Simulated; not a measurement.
## Simulated STM of Al(111)-(√3×√3)R30°-Gd surface alloy

What would an STM show on Al(111)-(√3×√3)R30°-Gd surface alloy at several biases?

Main program and level: unnamed code; plane-wave DFT, PBE-D3(BJ), built-in PAW, in the first sound run; inputs show where later runs differ.

Report form: the programs' logs are mostly left out.

## Step 1: The structure

The cell holds 12 atoms: 11 Al and 1 Gd. Its edges and angles: a = 4.960 Å, b = 4.960 Å, c = 25.515 Å, α = 90.0°, β = 90.0°, γ = 60.0°. Vacuum lies along c.

## Step 2: Relaxing the slab

The structure is relaxed first, because levels and dipoles at a surface follow the positions of the outer atoms.

File input.yaml:

```yaml
crystal:
  lattice:
    - [4.9602167291, 0.0, 0.0]
    - [2.4801083646, 4.2956736957, 0.0]
    - [0.0, 0.0, 25.5148057707]
  atoms:
    - { symbol: Al, position: [0.0, 0.0, 0.3331399062] }
    - { symbol: Al, position: [0.33333333, 0.33333333, 0.3331399062] }
    - { symbol: Al, position: [0.66666667, 0.66666667, 0.3331399062] }
    - { symbol: Al, position: [0.0, 0.66666667, 0.4247835037] }
    - { symbol: Al, position: [0.33333333, 0.0, 0.4247835037] }
    - { symbol: Al, position: [0.66666667, 0.33333333, 0.4247835037] }
    - { symbol: Al, position: [0.0, 0.33333333, 0.5164271011] }
    - { symbol: Al, position: [0.33333333, 0.66666667, 0.5164271011] }
    - { symbol: Al, position: [0.66666667, 0.0, 0.5164271011] }
    - { symbol: Al, position: [0.0, 0.0, 0.6080706986] }
    - { symbol: Al, position: [0.33333333, 0.33333333, 0.6080706986] }
    - { symbol: Gd, position: [0.66666667, 0.66666667, 0.6668600938], spin: 7.0 }
magnetization:
  spin_polarized: true
kpoints:
  mp_grid: { grid: [7, 7, 1] }
hamiltonian:
  xc: pbe
  dispersion: d3bj
scf:
  occupations: { method: fermi_dirac, width: 0.1 }
  convergence: { dr2_threshold: 1.0e-08 }
efield:
  axis: 3
  dipole_correction: true
  ramp_position: 0.97
  ramp_width: 0.06
relax:
  f_tol: 0.015
  max_steps: 90
  constraints: [{ sites: [0, 1, 2, 3, 4, 5] }]
output:
  write_potential: true
  write_density: true
  volumetric_format: npy
```

Launch:

```sh
dft run input.yaml --threads 4 --pin off --max-ram 6144MiB --backend cpu --events-out ev --progress --plain --runs-dir out
```

The job ended after 65 s (4 threads of Intel Xeon Platinum 8488C (Sapphire Rapids), shared host; peak memory 1.1 GiB; 4 min of CPU time).

Step by step:

| step | energy less that of the first step (eV) | largest force component (eV/Å) |
| --- | --- | --- |
| 1 | 0.0000 | 0.8149 |
| 2 | -0.1474 | 0.6419 |
| 3 | -0.2634 | 0.4978 |
| 4 | -0.3594 | 0.3846 |
| 5 | -0.4330 | 0.2578 |
| 6 | -0.4793 | 0.0804 |
| 7 | -0.4821 | 0.0115 |

The run keeps the 6 symmetry operations that it works with, so distortions that break them were not tested.

The atoms that moved most (Å):

| atom | dx | dy | dz | length |
| --- | --- | --- | --- | --- |
| Gd12 | 0.000 | 0.000 | -1.031 | 1.031 |
| Al11 | 0.000 | 0.000 | -0.287 | 0.287 |
| Al10 | 0.000 | 0.000 | -0.287 | 0.287 |
| Al8 | 0.047 | 0.000 | -0.097 | 0.107 |
| Al7 | -0.024 | 0.041 | -0.097 | 0.107 |
| Al9 | -0.024 | -0.041 | -0.097 | 0.107 |

Numbers from this step:

- energy at zero smearing: -15246.4604 eV
- total moment: 7.395 μB
- work function, upper face: 2.626 eV
- work function, lower face: 3.929 eV
- dipole along the normal: 0.1535 e·Å
- step between the vacuum levels: -1.303 eV

Site moment by atom:

| atom | site moment (μB) |
| --- | --- |
| Al1 | 0.01 |
| Al2 | 0.01 |
| Al3 | 0.02 |
| Al4 | 0.01 |
| Al5 | 0.01 |
| Al6 | 0.01 |
| Al7 | 0.00 |
| Al8 | 0.00 |
| Al9 | 0.00 |
| Al10 | 0.01 |
| Al11 | 0.01 |
| Gd12 | 6.99 |

The relaxation took 7 steps and lowered the energy by 0.48 eV; the largest force on the free atoms ends at 0.012 eV/Å.

The work function of the upper face is 2.63 eV.

## Step 3: Images and spectra

This step: plane-wave DFT, PBE-D3(BJ), built-in PAW; Tersoff-Hamann images.

In the Tersoff-Hamann model the current follows the density of the states between the Fermi level and the bias, at the tip's place. That density is a faint tail, so the mesh is dense, empty bands are added and converged tightly, and narrow windows give the spectrum.

File input.yaml:

```yaml
crystal:
  lattice:
    - [4.9602167291, 0.0, 0.0]
    - [2.4801083646, 4.2956736957, 0.0]
    - [0.0, 0.0, 25.5148057707]
  atoms:
    - { symbol: Al, position: [0.0, 0.0, 0.3331399062] }
    - { symbol: Al, position: [0.3333333333, 0.3333333333, 0.3331399062] }
    - { symbol: Al, position: [0.6666666667, 0.6666666667, 0.3331399062] }
    - { symbol: Al, position: [1.7e-09, 0.6666666667, 0.4247835037] }
    - { symbol: Al, position: [0.3333333317, 1.7e-09, 0.4247835037] }
    - { symbol: Al, position: [0.6666666667, 0.3333333317, 0.4247835037] }
    - { symbol: Al, position: [-0.0095043811, 0.3428377144, 0.5126417004] }
    - { symbol: Al, position: [0.3428377144, 0.6666666667, 0.5126417004] }
    - { symbol: Al, position: [0.6666666667, -0.0095043811, 0.5126417004] }
    - { symbol: Al, position: [0.0, 0.0, 0.5968354366] }
    - { symbol: Al, position: [0.3333333333, 0.3333333333, 0.5968354366] }
    - { symbol: Gd, position: [0.6666666667, 0.6666666667, 0.6264551697], spin: 7.0 }
magnetization:
  spin_polarized: true
kpoints:
  mp_grid: { grid: [18, 18, 1] }
hamiltonian:
  xc: pbe
  dispersion: d3bj
scf:
  occupations: { method: fermi_dirac, width: 0.05 }
  convergence: { dr2_threshold: 1.0e-09 }
  n_extra_bands: 25
efield:
  axis: 3
  dipole_correction: true
  ramp_position: 0.97
  ramp_width: 0.06
output:
  band_densities:
    - { e_range: [-0.05, 0] }
    - { e_range: [-0.4, 0] }
    - { e_range: [-1.2, 0] }
    - { e_range: [0, 0.05] }
    - { e_range: [0, 0.4] }
    - { e_range: [0, 1.2] }
    - { e_range: [-2.0, -1.8] }
    - { e_range: [-1.8, -1.6] }
    - { e_range: [-1.6, -1.4] }
    - { e_range: [-1.4, -1.2] }
    - { e_range: [-1.2, -1.0] }
    - { e_range: [-1.0, -0.8] }
    - { e_range: [-0.8, -0.6] }
    - { e_range: [-0.6, -0.4] }
    - { e_range: [-0.4, -0.2] }
    - { e_range: [-0.2, 0.0] }
    - { e_range: [0.0, 0.2] }
    - { e_range: [0.2, 0.4] }
    - { e_range: [0.4, 0.6] }
    - { e_range: [0.6, 0.8] }
    - { e_range: [0.8, 1.0] }
    - { e_range: [1.0, 1.2] }
    - { e_range: [1.2, 1.4] }
    - { e_range: [1.4, 1.6] }
    - { e_range: [1.6, 1.8] }
    - { e_range: [1.8, 2.0] }
  band_residual_tolerance: 0.0001
  dos: { projected: true, e_range: [-5, 4] }
  write_potential: true
  write_density: true
  volumetric_format: npy
```

Run time: 73 s. Hardware: 4 threads; peak memory 2.6 GiB; 4.6 min of CPU time.

Numbers from this step:

```yaml
energy_at_zero_smearing: -15246.4809 eV
total_moment: 7.313 μB
work_function_upper_face: 2.621 eV
work_function_lower_face: 3.930 eV
dipole_along_the_normal: 0.1542 e·Å
decay_constant_at_minus_0p05_v: 0.7747 Å⁻¹
decay_constant_at_minus_0p4_v: 0.7920 Å⁻¹
decay_constant_at_minus_1p2_v: 0.8281 Å⁻¹
decay_constant_at_plus_0p05_v: 0.7897 Å⁻¹
decay_constant_at_plus_0p4_v: 0.8207 Å⁻¹
decay_constant_at_plus_1p2_v: 0.6359 Å⁻¹
step_between_the_vacuum_levels: -1.309 eV
```

Tip height over the top atom over a1 and a2. Constant current at the density 1.518e-04 e/Å^3, sample bias +0.05 V, tip polarisation 0.4 along the up spin.

Values in Å, 12 rows by 16 columns, each cell a mean:
```
2.472 2.472 2.480 2.494 2.507 2.518 2.524 2.524 2.523 2.523 2.524 2.524 2.519 2.509 2.496 2.481
2.483 2.477 2.481 2.494 2.509 2.521 2.525 2.521 2.512 2.507 2.510 2.518 2.524 2.522 2.512 2.498
2.499 2.486 2.482 2.490 2.504 2.518 2.525 2.519 2.500 2.480 2.474 2.485 2.504 2.520 2.524 2.516
2.511 2.496 2.486 2.486 2.497 2.513 2.524 2.523 2.505 2.478 2.457 2.458 2.480 2.505 2.521 2.523
2.520 2.505 2.491 2.484 2.487 2.500 2.515 2.524 2.520 2.503 2.480 2.467 2.474 2.495 2.515 2.524
2.523 2.510 2.495 2.483 2.480 2.487 2.502 2.516 2.524 2.521 2.509 2.498 2.495 2.504 2.517 2.525
2.521 2.511 2.497 2.483 2.474 2.474 2.482 2.496 2.510 2.520 2.523 2.522 2.521 2.521 2.524 2.526
2.517 2.507 2.495 2.483 2.473 2.469 2.471 2.480 2.493 2.504 2.514 2.520 2.523 2.524 2.524 2.523
2.504 2.497 2.489 2.482 2.476 2.473 2.472 2.474 2.479 2.485 2.492 2.499 2.505 2.509 2.510 2.509
2.490 2.487 2.485 2.483 2.483 2.483 2.484 2.484 2.484 2.483 2.484 2.486 2.488 2.491 2.492 2.492
2.475 2.477 2.481 2.487 2.493 2.499 2.503 2.506 2.505 2.502 2.496 2.490 2.484 2.479 2.476 2.474
2.469 2.472 2.480 2.490 2.501 2.510 2.516 2.520 2.521 2.519 2.515 2.507 2.498 2.487 2.478 2.471
```
Columns: a1 from 0 to 0.944; rows upwards: a2 from 0 to 0.944.

Tip height over the top atom over a1 and a2. Constant current at the density 1.349e-04 e/Å^3, sample bias -0.05 V, tip polarisation 0.4 along the up spin.

Ten even steps from '0' (1.74 Å) to '9' (2.59 Å):
```
999999888888899999
999999887767788999
999999887655678899
999999886533356889
999999987531135788
999999987631013678
899999998753113578
899999998865333568
899999999887655678
899999999988776778
999999999998888888
999999999999988889
999999999999999999
999999999999999999
999999999999999999
999999999999999999
999999999999999999
999999988889999999
```
Columns: a1 from 0 to 0.944; rows upwards: a2 from 0 to 0.944.

Tip height over the top atom over a1 and a2. Constant current at the density 1.450e-05 e/Å^3, sample bias -0.05 V, tip polarisation 0.4 along the up spin.

Ten even steps from '0' (3.80 Å) to '9' (4.06 Å):
```
999988765556678899
999987655444567789
999987654322345678
899988754211124568
899998764210012457
789998765310001356
789999876421001245
688999887542111245
678999987654322345
778999998765544456
788999999887655566
788999999988776677
889999999999888778
899999999999998888
999999999999999999
999999888889999999
999998887788899999
999988776677788999
```
Columns: a1 from 0 to 0.944; rows upwards: a2 from 0 to 0.944.

Tip height over the top atom over a1 and a2. Constant current at the density 9.780e-04 e/Å^3, sample bias -0.4 V, tip polarisation 0.4 along the up spin.

Ten even steps from '0' (2.458 Å) to '9' (2.520 Å):
```
223568999999998653
333578999889999875
544568998766799986
654568998643468998
865568999631136899
875557999741014799
986556899963113689
986545689986434689
986544568998766799
987533357899988999
986532235689999999
986532223568899999
876543223456788888
665544333445566676
555555555555555555
344556667666554433
234567888888765432
223568899999986532
```
Columns: a1 from 0 to 0.944; rows upwards: a2 from 0 to 0.944.

Density over a1 and a2. Constant height 4 Å over the top atom, sample bias +0.05 V, tip polarisation 0.4 along the up spin.

Ten even steps from '_' (1.47 × 1e-5 e/Å³) to '@' (1.56 × 1e-5 e/Å³):
```
@@@@@@@@@@%%##****++++**##%%%%@@@@@@
@@@@@@@@@@%%##**++======++**##%%@@@@
@@@@@@@@@@%%##++==--::::--==++##%%@@
@@@@@@@@@@%%##++==::......::==++##%%
%%@@@@@@@@@@%%**==::..____..::==**##
%%@@@@@@@@@@%%##++--..______..--++**
##%%@@@@@@@@@@%%**==::..____..::==**
##%%@@@@@@@@@@%%##++==::......::==++
##%%@@@@@@@@@@@@%%##++==--::::--==++
##%%@@@@@@@@@@@@@@%%##**++======++**
%%%%@@@@@@@@@@@@@@@@%%##****++++**##
%%@@@@@@@@@@@@@@@@@@@@%%%%########%%
@@@@@@@@@@@@@@@@@@@@@@@@@@%%%%%%%%%%
@@@@@@@@@@@@@@@@@@@@@@@@@@@@@@@@@@@@
@@@@@@@@@@@@@@@@@@@@@@@@@@@@@@@@@@@@
@@@@@@@@@@@@@@@@@@@@@@@@@@@@@@@@@@@@
@@@@@@@@@@@@%%%%%%%%%%@@@@@@@@@@@@@@
@@@@@@@@@@%%%%########%%%%@@@@@@@@@@
```
Columns: a1 from 0 to 0.944; rows upwards: a2 from 0 to 0.944.

Table of local density of states 4 A over the top atom by energy, zero at the Fermi level; values in e/(Å³ eV):

| energy (eV) | mean over the cell | over Gd (atom 12) | over Al (atom 10) |
| --- | --- | --- | --- |
| -1.90 | 1.2e-5 | 4.5e-6 | 1.5e-5 |
| -1.70 | 1.7e-5 | 9.6e-6 | 2.1e-5 |
| -1.50 | 1.8e-5 | 6.6e-6 | 2.4e-5 |
| -1.30 | 3.0e-5 | 2.4e-5 | 3.4e-5 |
| -1.10 | 2.5e-5 | 2.0e-5 | 2.7e-5 |
| -0.90 | 3.2e-5 | 3.7e-5 | 2.9e-5 |
| -0.70 | 5.2e-5 | 5.4e-5 | 5.1e-5 |
| -0.50 | 8.5e-5 | 9.3e-5 | 8.0e-5 |
| -0.30 | 1.3e-4 | 1.4e-4 | 1.2e-4 |
| -0.10 | 3.5e-4 | 3.3e-4 | 3.6e-4 |
| -0.03 | 2.9e-4 | 2.2e-4 | 3.1e-4 |
| 0.03 | 2.8e-4 | 2.6e-4 | 2.9e-4 |
| 0.10 | 2.4e-4 | 1.8e-4 | 2.7e-4 |
| 0.30 | 3.8e-4 | 2.7e-4 | 4.3e-4 |
| 0.50 | 6.7e-4 | 7.1e-4 | 6.5e-4 |
| 0.70 | 0.00138 | 0.00165 | 0.00126 |
| 0.90 | 0.00176 | 0.00234 | 0.00152 |
| 1.10 | 0.00149 | 0.00196 | 0.00128 |
| 1.30 | 0.00213 | 0.00302 | 0.00174 |
| 1.50 | 0.00282 | 0.00411 | 0.00224 |
| 1.70 | 0.00273 | 0.00458 | 0.00189 |
| 1.90 | 0.00189 | 0.00298 | 0.00137 |

Spin polarisation of the vacuum states at 4 A against energy, zero at the Fermi level:

| energy (eV) | mean over the cell | over Gd (atom 12) | over Al (atom 10) |
| --- | --- | --- | --- |
| -1.90 | 0.174 | 0.423 | 0.133 |
| -1.70 | 0.0331 | 0.0921 | 0.0140 |
| -1.50 | 0.430 | 0.311 | 0.434 |
| -1.30 | 0.0334 | 0.194 | -0.0316 |
| -1.10 | 0.200 | 0.255 | 0.163 |
| -0.90 | 0.00441 | 0.0727 | -0.0520 |
| -0.70 | 0.218 | 0.227 | 0.203 |
| -0.50 | 0.200 | 0.252 | 0.167 |
| -0.30 | 0.00903 | 0.0318 | -0.00861 |
| -0.10 | 0.242 | 0.243 | 0.238 |
| -0.03 | 0.0426 | -0.0125 | 0.0523 |
| 0.03 | 0.232 | 0.303 | 0.199 |
| 0.10 | -0.0114 | -0.0452 | -0.00872 |
| 0.30 | 0.484 | 0.501 | 0.471 |
| 0.50 | 0.219 | 0.441 | 0.119 |
| 0.70 | 0.424 | 0.564 | 0.340 |
| 0.90 | 0.0388 | 0.103 | -0.00684 |
| 1.10 | -0.0950 | -0.0685 | -0.115 |
| 1.30 | -0.251 | -0.122 | -0.356 |
| 1.50 | -0.0592 | 0.0663 | -0.170 |
| 1.70 | -0.240 | -0.0451 | -0.471 |
| 1.90 | -0.0715 | 0.0513 | -0.210 |

States from -1.2 to 0 eV. The planar mean of the window's density by height over the top atom:

| height over the top atom (Å) | planar mean of the window's density (e/Å³) |
| --- | --- |
| 1.50 | 0.00691 |
| 1.75 | 0.00477 |
| 2.00 | 0.00327 |
| 2.25 | 0.00222 |
| 2.50 | 0.00151 |
| 2.75 | 0.00101 |
| 3.00 | 6.8e-4 |
| 3.25 | 4.6e-4 |
| 3.50 | 3.0e-4 |
| 3.75 | 2.0e-4 |
| 4.00 | 1.3e-4 |
| 4.25 | 8.8e-5 |
| 4.50 | 5.8e-5 |
| 4.75 | 3.8e-5 |
| 5.00 | 2.5e-5 |
| 5.25 | 1.6e-5 |
| 5.50 | 1.0e-5 |
| 5.75 | 6.7e-6 |
| 6.00 | 4.3e-6 |
| 6.25 | 2.8e-6 |
| 6.50 | 1.8e-6 |
| 6.75 | 1.1e-6 |
| 7.00 | 7.2e-7 |
| 7.25 | 4.6e-7 |

Projected DOS per atom over height of the atomic layer and energy from the Fermi level. Layers: Al3 Al3 Al3 Al2 Gd from below.

Ten even steps from '_' (0.3 states/eV) to '@' (15.7 states/eV), each cell a mean:
```
__________
__________
__________
__________
________..
________..
________..
________..
________@@
________..
__________
__________
__________
__________
__________
__________
__________
__________
__________
__________
________--
________##
```
Columns: height of the atomic layer (Å) from 8.5 to 16.0 (not evenly spaced); rows upwards: energy from the Fermi level (eV) from -4.97 to 3.92.

Spin density in the ca plane at fractional y = 0.667, with atoms of Al and Gd within 0.2 Å of it.

Ten even steps from '0' (0 e/Å³) to '9' (11 e/Å³), each cell a mean:
```
00000000000000000000000000000000000000000000
00000000000000000000000000000000000000000000
00000000000000000000001210000000000000000000
00000000000000000000005940000000000000000000
00000000000000000000005950000000000000000000
00000000000000000000001310000000000000000000
00000000000000000000000000000000000000000000
00000000000000000000000000000000000000000000
00000000000000000000000000000000000000000000
00000000000000000000000000000000000000000000
00000000000000000000000000000000000000000000
00000000000000000000000000000000000000000000
00000000000000000000000000000000000000000000
```
Columns run along c (16.0 Å, from fractional 0.30 to 0.93 of the cell), rows up along a (5.0 Å). Atoms in or near the plane, at fractional coordinates: Al at (0.33, 0.67), Al at (0.42, 0.00), Al at (0.51, 0.34), Gd at (0.63, 0.67).

Band density in the ca plane at fractional y = 0.667, with atoms of Al and Gd within 0.2 Å of it.

Ten steps, logarithmic in the rise over the least value, from '0' (0.00 × 1e-2 Å⁻³) to '9' (3.26 × 1e-2 Å⁻³), each cell a mean:
```
33334443222333222334444333221100000000000000
44444444333332223344455443221000000000000000
55334443333322223444556765311000000000000000
64223433222222233444569986410000000000000000
64223433222221233444569987410000000000000000
55333433333322233444457875311000000000000000
55444333333333223444445554321000000000000000
44433333333333112444444443321100000000000000
33333333333332112344433333221100000000000000
22333333333223322333333333221100000000000000
22334333333223443222233333221100000000000000
22334443222223333222333333221100000000000000
23334443212333332233443333221100000000000000
```
Columns run along c (16.0 Å, from fractional 0.30 to 0.93 of the cell), rows up along a (5.0 Å). Atoms in or near the plane, at fractional coordinates: Al at (0.33, 0.67), Al at (0.42, 0.00), Al at (0.51, 0.34), Gd at (0.63, 0.67).

(Continued in part 2 of 2.)

[Logs are printed without paths, hosts, clocks, repeated set-up lines and the standing remarks that a program may print on its own settings, such as how far it seeks lower states.]

[Hosts, paths, dates, database ids (printed as entryN), source tags and the programs' standing remarks are cut or masked in the printed files.]
